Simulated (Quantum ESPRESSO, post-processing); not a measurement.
# 1T-MnCl2, 1 layer: cutoff convergence, part 4 of 4

Wanted: the cheapest sound input for 1T-MnCl2, 1 layer, from a series that sets result against time.

Quantum ESPRESSO 7.5; plane-wave DFT, PBE, SPMS norm-conserving pseudopotentials.

So far. Step 6 (Ground state: ecutwfc 42 Ry, ecutrho 168 Ry): Counted from each run's own zero (the Fermi level), the vacuum level differs from the first run's by -76 meV. Step 7 (Self-consistent run: ecutwfc 33 Ry, ecutrho 132 Ry): Counted from each run's own zero (the Fermi level), the vacuum level differs from the first run's by -397 meV.

### Step 8. Ground state: ecutwfc 27 Ry, ecutrho 108 Ry

File c6.in:

```
&control
  prefix = 'c6'
  outdir = './out'
  pseudo_dir = './pseudo'
  calculation = 'scf'
  tprnfor = .true.
/
&system
  ibrav = 0
  nat = 3
  ntyp = 2
  ecutwfc = 27
  ecutrho = 108
  occupations = 'smearing'
  smearing = 'fd'
  degauss = 0.004
  assume_isolated = 'esm'
  esm_bc = 'bc1'
  nspin = 2
  starting_magnetization(2) = 0.67
/
&electrons
  conv_thr = 1e-07
  mixing_beta = 0.4
  electron_maxstep = 120
  mixing_mode = 'local-TF'
/
ATOMIC_SPECIES
  Cl  35.4500  17_Cl_7_1.9_1.9_pbe_n_v1.0.upf
  Mn  54.9380  25_Mn_15_1.8_2.3_pbe_n_v1.0.upf
CELL_PARAMETERS angstrom
  3.72000000000000 0.00000000000000 0.00000000000000
  -1.86000000000000 3.22161450207811 0.00000000000000
  0.00000000000000 0.00000000000000 18.95873454046228
ATOMIC_POSITIONS crystal
  Cl  0.666666666667 0.333333333333 -0.051657839722
  Mn  0.000000000000 0.000000000000 0.000000000000
  Cl  0.333333333333 0.666666666667 0.051657839722
K_POINTS automatic
  6 6 1 0 0 0
```

Run with:

```console
> OMP_NUM_THREADS=1 mpirun -n 4 pw.x -nk 2 -in c6.in > c6.out
```

What it wrote:

```text
[banner, memory and clock lines left out]
Program PWSCF v.7.5 starts
[...]
Message from routine setup:
[...]
number of electrons       =        29.00
     number of Kohn-Sham states=           19
     kinetic-energy cutoff     =      27.0000  Ry
     charge density cutoff     =     108.0000  Ry
[...]
number of k points=     7  Fermi-Dirac smearing, width (Ry)=  0.0040
[...]
Dense  grid:    29105 G-vectors     FFT dimensions: (  24,  24, 120)
[...]
negative rho (up, down):  3.744E-02 6.724E-03
     Starting wfcs are   18 randomized atomic wfcs +    1 random wfcs
[...]
negative rho (up, down):  2.127E-02 4.256E-03
[...]
estimated scf accuracy    <       2.44672429 Ry
     total magnetization       =     4.93 Bohr mag/cell
     absolute magnetization    =     4.93 Bohr mag/cell
[...]
negative rho (up, down):  2.313E-03 1.035E-03
[...]
estimated scf accuracy    <       1.11396742 Ry
     total magnetization       =     4.99 Bohr mag/cell
     absolute magnetization    =     4.99 Bohr mag/cell
[...]
negative rho (up, down):  1.291E-04 9.569E-04
[...]
estimated scf accuracy    <       0.05032953 Ry
     total magnetization       =     4.91 Bohr mag/cell
     absolute magnetization    =     4.91 Bohr mag/cell
[...]
negative rho (up, down):  2.741E-05 8.103E-04
[...]
estimated scf accuracy    <       0.01562827 Ry
     total magnetization       =     4.95 Bohr mag/cell
     absolute magnetization    =     4.95 Bohr mag/cell
[...]
negative rho (up, down):  6.279E-04 2.009E-03
[...]
estimated scf accuracy    <       0.00707809 Ry
     total magnetization       =     4.97 Bohr mag/cell
     absolute magnetization    =     4.97 Bohr mag/cell
[...]
negative rho (up, down):  1.696E-04 1.390E-03
[...]
estimated scf accuracy    <       0.01172523 Ry
     total magnetization       =     4.99 Bohr mag/cell
     absolute magnetization    =     4.99 Bohr mag/cell
[...]
negative rho (up, down):  1.360E-04 1.258E-03
[...]
estimated scf accuracy    <       0.00099161 Ry
     total magnetization       =     4.99 Bohr mag/cell
     absolute magnetization    =     4.99 Bohr mag/cell
[...]
negative rho (up, down):  1.655E-04 1.194E-03
[...]
estimated scf accuracy    <       0.00019023 Ry
     total magnetization       =     4.99 Bohr mag/cell
     absolute magnetization    =     4.99 Bohr mag/cell
[...]
negative rho (up, down):  2.503E-04 1.152E-03
[...]
estimated scf accuracy    <       0.00012026 Ry
     total magnetization       =     4.99 Bohr mag/cell
     absolute magnetization    =     4.99 Bohr mag/cell
[...]
negative rho (up, down):  1.760E-04 9.605E-04
[...]
estimated scf accuracy    <       0.00019750 Ry
     total magnetization       =     4.99 Bohr mag/cell
     absolute magnetization    =     4.99 Bohr mag/cell
[...]
negative rho (up, down):  8.894E-06 3.270E-04
[...]
estimated scf accuracy    <       0.00017413 Ry
     total magnetization       =     4.99 Bohr mag/cell
     absolute magnetization    =     4.99 Bohr mag/cell
[...]
negative rho (up, down):  2.159E-06 2.418E-04
[...]
estimated scf accuracy    <       0.00001719 Ry
     total magnetization       =     4.99 Bohr mag/cell
     absolute magnetization    =     4.99 Bohr mag/cell
[...]
negative rho (up, down):  9.751E-07 1.972E-04
[...]
estimated scf accuracy    <       0.00001008 Ry
     total magnetization       =     4.99 Bohr mag/cell
     absolute magnetization    =     4.99 Bohr mag/cell
[...]
negative rho (up, down):  7.208E-08 1.030E-04
[...]
estimated scf accuracy    <       0.00001472 Ry
     total magnetization       =     4.99 Bohr mag/cell
     absolute magnetization    =     4.99 Bohr mag/cell
[...]
negative rho (up, down):  0.000E+00 7.244E-06
[...]
estimated scf accuracy    <       0.00003419 Ry
     total magnetization       =     4.99 Bohr mag/cell
     absolute magnetization    =     4.99 Bohr mag/cell
[...]
negative rho (up, down):  0.000E+00 3.013E-07
[...]
estimated scf accuracy    <       0.00004902 Ry
     total magnetization       =     4.99 Bohr mag/cell
     absolute magnetization    =     4.99 Bohr mag/cell
[...]
estimated scf accuracy    <       0.00002146 Ry
     total magnetization       =     4.99 Bohr mag/cell
     absolute magnetization    =     4.99 Bohr mag/cell
[...]
estimated scf accuracy    <       0.00000139 Ry
     total magnetization       =     4.99 Bohr mag/cell
     absolute magnetization    =     4.99 Bohr mag/cell
[...]
estimated scf accuracy    <       0.00000049 Ry
     total magnetization       =     4.99 Bohr mag/cell
     absolute magnetization    =     4.99 Bohr mag/cell
[...]
estimated scf accuracy    <       0.00000019 Ry
     total magnetization       =     4.99 Bohr mag/cell
     absolute magnetization    =     4.99 Bohr mag/cell
[...]
the Fermi energy is    -3.9548 ev
!    total energy              =    -273.83960530 Ry
     estimated scf accuracy    <       0.00000005 Ry
     smearing contrib. (-TS)   =      -0.00021464 Ry
     internal energy E=F+TS    =    -273.83939066 Ry
[...]
one-electron contribution =     334.22495026 Ry
     hartree contribution      =    -174.15636537 Ry
     xc contribution           =     -50.67958205 Ry
     ewald contribution        =    -383.22839350 Ry
     total magnetization       =     4.99 Bohr mag/cell
     absolute magnetization    =     4.99 Bohr mag/cell
     convergence has been achieved in  21 iterations
[...]
Total force =     0.151978     Total SCF correction =     0.000571
[...]
```

The job ended after 14 s (4 MPI ranks of Arm Neoverse V1, shared host; peak memory 0.24 GiB).

This step gave:

```
free energy                                                    : -3725.7776 eV
energy at zero smearing                                        : -3725.7762 eV
Fermi energy                                                   : -3.955 eV
magnetization                                                  : 4.99 μB
absolute magnetization                                         : 4.99 μB
site moments                                                   : 0.1614, 3.790, 0.1614 μB
vacuum line at the lower end of the cell, over the Fermi level : 3.955 eV
vacuum line at the upper end of the cell, over the Fermi level : 3.955 eV
```

The program's own clock; routines nest. Time by routine:

| routine | wall time (s) | calls |
| --- | --- | --- |
| PWSCF | 13.77 | 1 |
| electrons | 13.33 | 1 |
| c_bands | 9.88 | 21 |
| cegterg | 8.82 | 147 |
| h_psi | 7.24 | 1123 |
| fftw | 6.67 | 21397 |
| vloc_psi | 6.3 | 1123 |
| mix_rho | 1.78 | 21 |
| sum_band | 1.09 | 21 |
| ffts | 1.01 | 2382 |
| v_of_rho | 0.53 | 22 |
| calbec | 0.48 | 1151 |
| h_psi:calbec | 0.46 | 1123 |
| add_vuspsi | 0.45 | 1123 |

Counted from each run's own zero (the Fermi level), the vacuum level differs from the first run's by -602 meV.

### Step 9. The series side by side

All levels:

| level | vacuum level over the Fermi level (eV) | its change from the first (meV) | energy from the first (meV an atom) | SCF iterations | wall time (s) | peak memory (GiB) | CPU time (s) |
| --- | --- | --- | --- | --- | --- | --- | --- |
| ecutwfc 90 Ry, ecutrho 360 Ry | 4.557 | 0 | 0 | 26 | 147.2 | 0.77 | 588.3 |
| ecutwfc 75 Ry, ecutrho 300 Ry | 4.557 | -0.3 | 0.5284 | 22 | 73.94 | 0.56 | 295.4 |
| ecutwfc 60 Ry, ecutrho 240 Ry | 4.557 | -0.2 | 79.62 | 33 | 75.21 | 0.47 | 300.5 |
| ecutwfc 51 Ry, ecutrho 204 Ry | 4.544 | -13.11 | 543.3 | 31 | 39.84 | 0.4 | 159.1 |
| ecutwfc 42 Ry, ecutrho 168 Ry | 4.481 | -76.23 | 2337 | 19 | 27.14 | 0.33 | 108.3 |
| ecutwfc 33 Ry, ecutrho 132 Ry | 4.16 | -396.8 | 7391 | 20 | 16.53 | 0.28 | 65.8 |
| ecutwfc 27 Ry, ecutrho 108 Ry | 3.955 | -602.3 | 14653 | 21 | 14.31 | 0.24 | 56.91 |

### Step 10. Outcome

```json
{
 "vacuum level over the Fermi level, ecutwfc 90 Ry, ecutrho 360 Ry": "4.557 eV",
 "cheapest step of the main series that, with all steps before it, keeps the vacuum level within 20 meV of the first": "ecutwfc 51 Ry, ecutrho 204 Ry: -13 meV, 2.7 min of CPU time against 9.8 min",
 "setting with the largest shift of the level": "ecutwfc 27 Ry, ecutrho 108 Ry: -602 meV"
}
```

**Reading.** The cheapest step of the main series that, with all steps before it, keeps the vacuum level within 20 meV of the first is ecutwfc 51 Ry, ecutrho 204 Ry: -13 meV, 2.7 min of CPU time against 9.8 min. Over the series the energy moves by up to 14653 meV an atom and the vacuum level by up to 602 meV. At the customary cutoff (third row) the total energy is still 80 meV an atom off while the level is within 1 meV. The sheet is magnetic and may have a gap, in which case the Fermi level sits where the smearing puts it. The times come from a shared host and are rough. Peak memory is sampled during the run and can miss the peak. The geometry is as built, not relaxed.

[Logs are printed without paths, hosts, clocks, repeated set-up lines and the standing remarks that a program may print on its own settings, such as how far it seeks lower states.]

[Hosts, paths, dates, database ids (printed as entryN), source tags and the programs' standing remarks are cut or masked in the printed files.]

[Maps of the electrostatic potential energy from the unnamed code leave out the sawtooth potential of an applied field or a dipole correction, so their vacuum need not be flat; planar profiles and work functions include it.]
